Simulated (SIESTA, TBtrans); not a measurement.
# 5 atomic layers of ZnS(001), S-terminated, between Fe(100) leads (relaxed at zero bias, lead layers held): electron transport, part 3 of 4

A study of how the conductance of 5 atomic layers of ZnS(001), S-terminated, between Fe(100) leads (relaxed at zero bias, lead layers held) changes with the level of theory. The current runs along the third cell vector; the first and last atoms are layers of the leads.

SIESTA 5.4.2 and TBtrans 5.4.2; PBE, numerical atomic orbitals (DZP), PseudoDojo norm-conserving files converted to PSML; other levels are named step by step (the session's first sound run).

So far. Step 3 (Bulk run of the lead): SIESTA lists orbital radii in bohr. The longest on the lead's atoms, 6.58 bohr, is 3.48 Å, so two such orbitals overlap up to 6.96 Å; the nearest atoms of layers two apart are 10.11 Å apart. The projectors of the pseudopotentials let the Hamiltonian reach a little farther than the overlap. Step 4 (The junction at zero bias, case PBE, DZP, periodic): This run is periodic; the leads' self-energies come in only at the next step.

### Step 5. Transmission at zero bias, case PBE, DZP, periodic

This step: PBE, numerical atomic orbitals (DZP), PseudoDojo norm-conserving files converted to PSML; Hamiltonian of the periodic cell between leads' self-energies (TBtrans 5.4.2).

T(E) comes from the Green function of the saved Hamiltonian with both leads attached, energy by energy.

Contents of TBT.fdf:

```
TS.Voltage 0 eV
TBT.HS DEV.TSHS
%block TBT.k
  12 0 0 0.0
  0 12 0 0.0
  0 0 1 0.0
%endblock TBT.k
%block TBT.Contour.line
  from -1.02 eV to 1.02 eV
  delta 0.04 eV
  method mid-rule
%endblock TBT.Contour.line
TBT.T.Bulk true
TBT.DOS.Gf true
TBT.T.Eig 0
TBT.Elecs.Eta 0.0001 eV
%include DEV.fdf
```

Started as:

```sh
> OMP_NUM_THREADS=1 mpirun -n 4 tbtrans TBT.fdf > periodic.tbt0.out
```

The log of the run:

```text
[set-up: chosen lines alone; mixer, timer, moment and ruler lines and repeats of a warning are left out throughout]
                           *  WELCOME TO TBtrans  *
reinit: Reading from file TBT.fdf
reinit: System Label: DEV
tbt: Number of transport k-points = 74
tbt: Electronic temperature (reference)             =  300.0000 K
tbt: No applied bias
tbt:           >> Electrodes <<
tbt: >> Left
tbt:   Chemical shift                               =    0.000000 eV
tbt:   Electronic temperature                       =  300.000000 K
tbt:   Electrode self-energy imaginary Eta          =  0.1000E-03 eV
tbt: >> Right
tbt:   Chemical shift                               =    0.000000 eV
tbt:   Electronic temperature                       =  300.000000 K
tbt:   Electrode self-energy imaginary Eta          =  0.1000E-03 eV
ts:              >> TBtrans contour <<
 Left principal cell is perfect!
 Right principal cell is perfect!
Region (15): [A]-device
  [ 13 -- 27 ]
  [ 1 -- 12 ]
  [ 13 -- 18 ]
  [ 28 -- 39 ]
  [ 21 -- 27 ]
Region (3): [TRI] device region
tbt: [memory] sum of electrode and sparse: 18.750 MB
tbt: Estimated file size of DEV.TBT_UP.nc: 10.462 MB
[...]
Currents (ensure entire Fermi function window):
Left -> Right, V [V] / I [A]:  0.00000     V /  0.00000     A
Left -> Right, V [V] / P [W]:  0.00000     V /  0.00000     W
[...]
tbt: Estimated file size of DEV.TBT_DN.nc: 10.462 MB
[...]
Currents (ensure entire Fermi function window):
Left -> Right, V [V] / I [A]:  0.00000     V /  0.00000     A
Left -> Right, V [V] / P [W]:  0.00000     V /  0.00000     W
```

Run time: 30 min. Hardware: 4 MPI ranks of Arm Neoverse V2, shared host; peak memory 0.34 GiB.

Numbers from this step:

```
transmission of spin up   : 0.1399
transmission of spin down : 0.1275
open channels, spin up    : 4.037
open channels, spin down  : 1.735
conductance               : 0.1498 G₀
conductance per area      : 7.25e13 S/m²
```

Each spin. The transmission by energy, zero at the Fermi level:

```csv
energy (eV),up,down
-1.000,0.107,0.0631
-0.960,0.175,0.0626
-0.880,0.119,0.0819
-0.840,0.109,0.0677
-0.800,0.181,0.0802
-0.720,0.165,0.0847
-0.680,0.139,0.0739
-0.640,0.133,0.0610
-0.560,0.130,0.0474
-0.520,0.134,0.0455
-0.440,0.139,0.0449
-0.400,0.132,0.0503
-0.360,0.135,0.0610
-0.280,0.152,0.0784
-0.240,0.161,0.0692
-0.200,0.146,0.0587
-0.120,0.166,0.0789
-0.080,0.154,0.0778
-0.040,0.147,0.101
0.000,0.140,0.127
0.040,0.136,0.252
0.080,0.136,0.281
0.120,0.130,0.264
0.200,0.176,0.157
0.240,0.178,0.125
0.280,0.163,0.165
0.360,0.171,0.158
0.400,0.176,0.141
0.440,0.181,0.127
0.520,0.196,0.105
0.560,0.206,0.0906
0.640,0.231,0.0394
0.680,0.232,0.0303
0.720,0.234,0.0269
0.800,0.253,0.0247
0.840,0.263,0.0244
0.880,0.274,0.0281
0.960,0.299,0.0262
1.000,0.314,0.0361
```

At the mean Fermi level; k in fractions of b1, b2. Transmission by k, spin up, the first 40 of 74 rows:

```csv
k1,k2,weight,t
-0.4167,0,0.01389,0.04873
-0.3333,0,0.01389,0.1109
-0.25,0,0.01389,0.4339
-0.1667,0,0.01389,0.2018
-0.08333,0,0.01389,0.9872
0,0,0.006944,1.014
0.5,0,0.006944,0.04323
-0.4167,0.08333,0.01389,0.05719
-0.3333,0.08333,0.01389,0.09175
-0.25,0.08333,0.01389,0.3122
-0.1667,0.08333,0.01389,0.1882
-0.08333,0.08333,0.01389,0.9461
0,0.08333,0.01389,0.9875
0.08333,0.08333,0.01389,0.9461
0.1667,0.08333,0.01389,0.1882
0.25,0.08333,0.01389,0.3122
0.3333,0.08333,0.01389,0.09175
0.4167,0.08333,0.01389,0.05719
0.5,0.08333,0.01389,0.05416
-0.4167,0.1667,0.01389,0.01649
-0.3333,0.1667,0.01389,0.02807
-0.25,0.1667,0.01389,0.06066
-0.1667,0.1667,0.01389,0.3705
-0.08333,0.1667,0.01389,0.1939
0,0.1667,0.01389,0.1558
0.08333,0.1667,0.01389,0.1939
0.1667,0.1667,0.01389,0.3705
0.25,0.1667,0.01389,0.06066
0.3333,0.1667,0.01389,0.02807
0.4167,0.1667,0.01389,0.01649
0.5,0.1667,0.01389,0.01267
-0.4167,0.25,0.01389,0.003206
-0.3333,0.25,0.01389,0.003214
-0.25,0.25,0.01389,0.003919
-0.1667,0.25,0.01389,0.06406
-0.08333,0.25,0.01389,0.3034
0,0.25,0.01389,0.4289
0.08333,0.25,0.01389,0.3034
0.1667,0.25,0.01389,0.06406
0.25,0.25,0.01389,0.003919
```

Mulliken DOS an atom, spin up over height of the atomic layer and energy from the Fermi level.

Values in states/eV, 22 rows by 10 columns, each cell a mean:
```
0.14 0.12 0.08 0.10 0.07 0.10 0.08 0.13 0.14 0.16
0.14 0.12 0.07 0.09 0.06 0.09 0.07 0.13 0.14 0.16
0.14 0.12 0.07 0.08 0.05 0.08 0.07 0.12 0.14 0.16
0.15 0.13 0.07 0.07 0.05 0.07 0.07 0.13 0.15 0.16
0.15 0.13 0.07 0.06 0.04 0.06 0.07 0.13 0.15 0.16
0.15 0.13 0.07 0.06 0.04 0.06 0.07 0.13 0.15 0.17
0.15 0.13 0.07 0.05 0.04 0.05 0.07 0.13 0.15 0.17
0.17 0.14 0.07 0.05 0.04 0.05 0.07 0.14 0.17 0.20
0.24 0.18 0.10 0.05 0.04 0.05 0.10 0.18 0.22 0.31
0.31 0.22 0.12 0.05 0.04 0.05 0.12 0.22 0.28 0.40
0.43 0.27 0.14 0.06 0.04 0.06 0.14 0.27 0.39 0.61
0.52 0.29 0.14 0.06 0.04 0.06 0.14 0.29 0.46 0.73
0.62 0.34 0.15 0.05 0.04 0.05 0.15 0.33 0.55 0.83
0.70 0.39 0.16 0.06 0.05 0.06 0.16 0.39 0.63 0.83
0.76 0.43 0.16 0.05 0.04 0.05 0.16 0.43 0.71 0.85
0.83 0.48 0.17 0.05 0.04 0.05 0.17 0.48 0.79 0.88
0.86 0.54 0.17 0.05 0.04 0.05 0.17 0.55 0.83 0.83
0.92 0.59 0.18 0.05 0.04 0.05 0.18 0.60 0.89 0.84
0.97 0.69 0.19 0.05 0.04 0.05 0.19 0.69 0.94 0.87
1.07 0.85 0.21 0.06 0.05 0.06 0.21 0.86 1.06 1.05
1.31 0.88 0.19 0.05 0.04 0.04 0.17 0.82 1.21 1.46
2.16 1.06 0.20 0.04 0.04 0.05 0.20 1.08 2.08 2.35
```
Columns: height of the atomic layer (Å) from 9.19 to 21.5 (not evenly spaced); rows upwards: energy from the Fermi level (eV) from -1 to 1.

At the mean Fermi level; k in fractions of b1, b2. Transmission by k, spin down, the first 40 of 74 rows:

| k1 | k2 | weight | t |
| --- | --- | --- | --- |
| -0.4167 | 0 | 0.01389 | 0.06901 |
| -0.3333 | 0 | 0.01389 | 0.02207 |
| -0.25 | 0 | 0.01389 | 0.01233 |
| -0.1667 | 0 | 0.01389 | 0.378 |
| -0.08333 | 0 | 0.01389 | 0.3939 |
| 0 | 0 | 0.006944 | 0.04157 |
| 0.5 | 0 | 0.006944 | 0.0598 |
| -0.4167 | 0.08333 | 0.01389 | 0.06003 |
| -0.3333 | 0.08333 | 0.01389 | 0.07411 |
| -0.25 | 0.08333 | 0.01389 | 0.5 |
| -0.1667 | 0.08333 | 0.01389 | 0.06255 |
| -0.08333 | 0.08333 | 0.01389 | 0.04848 |
| 0 | 0.08333 | 0.01389 | 0.38 |
| 0.08333 | 0.08333 | 0.01389 | 0.04848 |
| 0.1667 | 0.08333 | 0.01389 | 0.06255 |
| 0.25 | 0.08333 | 0.01389 | 0.5 |
| 0.3333 | 0.08333 | 0.01389 | 0.07411 |
| 0.4167 | 0.08333 | 0.01389 | 0.06003 |
| 0.5 | 0.08333 | 0.01389 | 0.01557 |
| -0.4167 | 0.1667 | 0.01389 | 0.02231 |
| -0.3333 | 0.1667 | 0.01389 | 0.01729 |
| -0.25 | 0.1667 | 0.01389 | 0.07097 |
| -0.1667 | 0.1667 | 0.01389 | 0.03305 |
| -0.08333 | 0.1667 | 0.01389 | 0.06947 |
| 0 | 0.1667 | 0.01389 | 0.3587 |
| 0.08333 | 0.1667 | 0.01389 | 0.06947 |
| 0.1667 | 0.1667 | 0.01389 | 0.03305 |
| 0.25 | 0.1667 | 0.01389 | 0.07097 |
| 0.3333 | 0.1667 | 0.01389 | 0.01729 |
| 0.4167 | 0.1667 | 0.01389 | 0.02231 |
| 0.5 | 0.1667 | 0.01389 | 0.143 |
| -0.4167 | 0.25 | 0.01389 | 0.006678 |
| -0.3333 | 0.25 | 0.01389 | 0.006041 |
| -0.25 | 0.25 | 0.01389 | 0.4829 |
| -0.1667 | 0.25 | 0.01389 | 0.06689 |
| -0.08333 | 0.25 | 0.01389 | 0.2723 |
| 0 | 0.25 | 0.01389 | 0.005572 |
| 0.08333 | 0.25 | 0.01389 | 0.2723 |
| 0.1667 | 0.25 | 0.01389 | 0.06689 |
| 0.25 | 0.25 | 0.01389 | 0.4829 |

Mulliken DOS an atom, spin down over height of the atomic layer and energy from the Fermi level.

Ten even steps from '_' (0.0 states/eV) to '@' (4.9 states/eV), each cell a mean:
```
....__________......
__..__________..__..
__..__________..____
____________________
__::__________..____
__..__________..____
__..__________..____
__::__________::____
__::__________::____
__::__________--____
..--________..@@..__
..--__________::..__
..::__________::..__
....__________--..__
....__________......
....__________......
....__________......
....__________......
....__________....::
....__________....::
....__________....::
....__________....::
```
Columns: height of the atomic layer (Å) from 9.19 to 21.5 (not evenly spaced); rows upwards: energy from the Fermi level (eV) from -1 to 1.

Each spin. Table of open channels of the lead by energy, zero at the Fermi level:

| energy (eV) | up | down |
| --- | --- | --- |
| -1.000 | 5.36 | 4.30 |
| -0.920 | 5.60 | 5.11 |
| -0.800 | 5.14 | 5.37 |
| -0.720 | 4.79 | 5.26 |
| -0.600 | 4.65 | 4.98 |
| -0.520 | 4.62 | 4.15 |
| -0.440 | 4.48 | 4.02 |
| -0.320 | 4.40 | 3.27 |
| -0.240 | 4.23 | 2.40 |
| -0.160 | 4.06 | 2.04 |
| -0.040 | 4.15 | 1.73 |
| 0.000 | 4.04 | 1.73 |
| 0.040 | 3.92 | 1.73 |
| 0.160 | 2.96 | 1.68 |
| 0.240 | 2.46 | 1.57 |
| 0.320 | 2.08 | 1.40 |
| 0.440 | 1.98 | 1.79 |
| 0.520 | 2.08 | 1.91 |
| 0.600 | 2.13 | 1.83 |
| 0.720 | 2.19 | 2.19 |
| 0.800 | 2.19 | 2.52 |
| 0.920 | 2.27 | 3.36 |
| 1.000 | 2.27 | 3.75 |

Each spin; device region. Table of density of states by energy, zero at the Fermi level; read off at these points; values in states/eV:

```csv
energy (eV),up,down
-1.000,18.4,9.09
-0.960,19.4,8.99
-0.880,12.4,10.3
-0.840,10.3,9.69
-0.800,10.6,9.45
-0.720,9.23,8.72
-0.680,8.48,8.79
-0.640,8.42,8.21
-0.560,7.91,7.28
-0.520,7.67,7.05
-0.440,7.67,6.49
-0.400,7.22,6.39
-0.360,6.93,6.54
-0.280,6.60,7.02
-0.240,6.40,9.53
-0.200,6.22,8.66
-0.120,5.70,11.0
-0.080,5.33,9.75
-0.040,4.96,10.2
0.000,4.69,12.6
0.040,4.37,11.7
0.080,4.22,28.6
0.120,3.42,7.20
0.200,2.60,7.63
0.240,2.75,5.19
0.280,2.22,11.5
0.360,1.77,6.18
0.400,1.75,4.68
0.440,1.72,4.45
0.520,1.73,4.35
0.560,1.73,4.56
0.640,1.77,3.16
0.680,1.82,3.37
0.720,1.74,3.40
0.800,1.72,3.80
0.840,1.74,4.33
0.880,1.78,5.18
0.960,1.80,6.32
1.000,1.82,6.71
```

The conductance is 0.150 G0. That is a thermal mean; T at the Fermi level itself gives 0.134 G0. By hand: With G0 = 2e²/h = 77.48 µS, G = 0.150 × 77.48 µS = 11.6 µS, a resistance of 86.2 kΩ a cell. Per area that is a resistance of 0.0138 Ω µm².

### Step 6. The junction at zero bias, case basis SZP

This step: PBE, numerical atomic orbitals (SZP), PseudoDojo norm-conserving files converted to PSML; periodic run of the junction (SIESTA 5.4.2).

Changed here: basis SZP. A smaller basis is cheaper as a rule and a larger one more complete; the conductance shows what that is worth. The electrode was run again at this level first.

Contents of DEV.fdf:

```
SystemLabel DEV
NumberOfAtoms 39
NumberOfSpecies 3
%block ChemicalSpeciesLabel
  1 26 Fe
  2 16 S
  3 30 Zn
%endblock ChemicalSpeciesLabel
LatticeConstant 1.0 Ang
%block LatticeVectors
  4.002224 0.000000 0.000000
  0.000000 4.002224 0.000000
  0.000000 0.000000 30.728048
%endblock LatticeVectors
AtomicCoordinatesFormat Ang
%block AtomicCoordinatesAndAtomicSpecies
  0.000000 0.000000 0.707500 1
  2.001112 2.001112 0.707500 1
  2.001112 0.000000 2.122500 1
  0.000000 2.001112 2.122500 1
  0.000000 0.000000 3.537500 1
  2.001112 2.001112 3.537500 1
  2.001112 0.000000 4.952500 1
  0.000000 2.001112 4.952500 1
  0.000000 0.000000 6.367500 1
  2.001112 2.001112 6.367500 1
  2.001112 0.000000 7.782500 1
  0.000000 2.001112 7.782500 1
  0.000000 0.000000 9.187232 1
  2.001112 2.001112 9.186240 1
  2.001112 -0.000000 10.609316 1
  -0.000000 2.001112 10.671646 1
  0.000000 0.000000 11.932849 2
  2.001112 -0.000001 13.377657 3
  2.001112 2.001112 14.655902 2
  -0.000000 2.001112 15.926730 3
  -0.000000 0.000000 17.380609 2
  2.001111 -0.000000 18.627759 1
  -0.000000 2.001112 18.710520 1
  0.000000 -0.000000 20.126253 1
  2.001112 2.001112 20.126655 1
  2.001112 -0.000000 21.536236 1
  0.000000 2.001112 21.540723 1
  0.000000 0.000000 22.945548 1
  2.001112 2.001112 22.945548 1
  2.001112 0.000000 24.360548 1
  0.000000 2.001112 24.360548 1
  0.000000 0.000000 25.775548 1
  2.001112 2.001112 25.775548 1
  2.001112 0.000000 27.190548 1
  0.000000 2.001112 27.190548 1
  0.000000 0.000000 28.605548 1
  2.001112 2.001112 28.605548 1
  2.001112 0.000000 30.020548 1
  0.000000 2.001112 30.020548 1
%endblock AtomicCoordinatesAndAtomicSpecies
%block DM.InitSpin
  1 2.50
  2 2.50
  3 2.50
  4 2.50
  5 2.50
  6 2.50
  7 2.50
  8 2.50
  9 2.50
  10 2.50
  11 2.50
  12 2.50
  13 2.50
  14 2.50
  15 2.50
  16 2.50
  22 2.50
  23 2.50
  24 2.50
  25 2.50
  26 2.50
  27 2.50
  28 2.50
  29 2.50
  30 2.50
  31 2.50
  32 2.50
  33 2.50
  34 2.50
  35 2.50
  36 2.50
  37 2.50
  38 2.50
  39 2.50
%endblock DM.InitSpin
XC.Functional GGA
XC.Authors PBE
PAO.BasisSize SZP
PAO.EnergyShift 0.01 Ry
PAO.SplitNorm 0.15
Mesh.Cutoff 300 Ry
ElectronicTemperature 300 K
Spin polarized
MaxSCFIterations 200
SCF.MustConverge true
SCF.DM.Tolerance 0.0001
SCF.H.Tolerance 0.001 eV
SCF.Mixer.Method Pulay
SCF.Mixer.Weight 0.05
SCF.Mixer.History 10
WriteMullikenPop 1
%block kgrid.MonkhorstPack
  6 0 0 0.0
  0 6 0 0.0
  0 0 2 0.0
%endblock kgrid.MonkhorstPack
%block TS.Elecs
  Left
  Right
%endblock TS.Elecs
%block TS.Elec.Left
  HS ELEC.TSHS
  DM-init bulk
  chemical-potential Left
  semi-inf-direction -A3
  electrode-position 1
  bulk true
  Eta 0.0001 eV
  Out-of-core true
  tbt.Out-of-core false
%endblock TS.Elec.Left
%block TS.Elec.Right
  HS ELEC.TSHS
  DM-init bulk
  chemical-potential Right
  semi-inf-direction +A3
  electrode-position end -1
  bulk true
  Eta 0.0001 eV
  Out-of-core true
  tbt.Out-of-core false
%endblock TS.Elec.Right
%block TS.ChemPots
  Left
  Right
%endblock TS.ChemPots
%block TS.ChemPot.Left
  mu V/2
  contour.eq
    begin
      C-Left
      T-Left
    end
%endblock TS.ChemPot.Left
%block TS.Contour.C-Left
  part circle
  from -150.0 eV + V/2 to -10 kT + V/2
  points 40
  method g-legendre
%endblock TS.Contour.C-Left
%block TS.Contour.T-Left
  part tail
  from prev to inf
  points 10
  method g-fermi
%endblock TS.Contour.T-Left
%block TS.ChemPot.Right
  mu -V/2
  contour.eq
    begin
      C-Right
      T-Right
    end
%endblock TS.ChemPot.Right
%block TS.Contour.C-Right
  part circle
  from -150.0 eV - V/2 to -10 kT - V/2
  points 40
  method g-legendre
%endblock TS.Contour.C-Right
%block TS.Contour.T-Right
  part tail
  from prev to inf
  points 10
  method g-fermi
%endblock TS.Contour.T-Right
TS.Elecs.Neglect.Principal true
TS.Contours.Eq.Pole 2.5 eV
%block TS.Contours.nEq
  neq
%endblock TS.Contours.nEq
%block TS.Contour.nEq.neq
  part line
  from -|V|/2 - 5 kT to |V|/2 + 5 kT
  delta 0.02 eV
  method mid-rule
%endblock TS.Contour.nEq.neq
Diag.ParallelOverK true
SaveElectrostaticPotential true
DM.UseSaveDM true
SolutionMethod diagon
TS.HS.Save true
```

Started as:

```sh
> OMP_NUM_THREADS=1 mpirun -n 4 siesta DEV.fdf > szp.scf0.out
```

The log of the run:

```text
[...]
initatomlists: Number of atoms, orbitals, and projectors:     39   495   702
siesta: k-grid: Number of k-points = 46
Attempting to read DM from file... Failed...
InitMesh: MESH = 48 x 48 x 324 = 746496
[...]
iscf     Eharris(eV)        E_KS(eV)     FreeEng(eV)     dDmax    Ef(eV) dHmax(eV)
[...]
scf:   55  -128180.864830  -128180.864817  -128180.951743  0.000115 -3.431140  0.002113
   scf:   56  -128180.864858  -128180.864837  -128180.951743  0.000086 -3.431128  0.001146
   scf:   57  -128180.864872  -128180.864855  -128180.951744  0.000102 -3.431119  0.000871
   scf:   58  -128180.864858  -128180.864856  -128180.951744  0.000024 -3.431119  0.000759
[...]
SCF Convergence by DM+H criterion
max |DM_out - DM_in|         :     0.0000244402
max |H_out - H_in|      (eV) :     0.0007591808
SCF cycle converged after 58 iterations
siesta:         Total = -128180.864856
siesta:         Fermi =      -3.431119
Job completed
```

It took 11 min on 4 MPI ranks; peak memory 1.3 GiB.

Numbers from this step:

* free energy: -128180.9517 eV
* Fermi energy: -3.431 eV
* orbitals: 495

Mulliken moment by element, in μB:

| element | atoms | mean | spread (r.m.s.) | least | largest |
| --- | --- | --- | --- | --- | --- |
| Fe | 34 | 2.21 | 0.15 | 2.10 | 2.71 |
| S | 3 | 0.01 | 0.01 | 0.00 | 0.02 |
| Zn | 2 | -0.01 | 0.00 | -0.01 | -0.01 |

The atoms farthest from the mean of their element:

```csv
atom,"x, y, z (Å)",Mulliken moment (μB)
Fe22,"2.00, 0.00, 18.63",2.71
Fe16,"0.00, 2.00, 10.67",2.69
Fe23,"0.00, 2.00, 18.71",2.41
Fe15,"2.00, 0.00, 10.61",2.41
Fe25,"2.00, 2.00, 20.13",2.37
Fe14,"2.00, 2.00, 9.19",2.35
Fe24,"0.00, 0.00, 20.13",2.34
Fe13,"0.00, 0.00, 9.19",2.32
```

The largest force on an atom between the electrode layers is 0.56 eV/Å.

(Continued in part 4 of 4.)

[Logs are printed without paths, hosts, clocks, repeated set-up lines and the standing remarks that a program may print on its own settings, such as how far it seeks lower states.]

[Hosts, paths, dates, database ids (printed as entryN), source tags and the programs' standing remarks are cut or masked in the printed files.]

[The hand estimate by Mott's formula is printed only where it lies within 25 % of the full integral.]
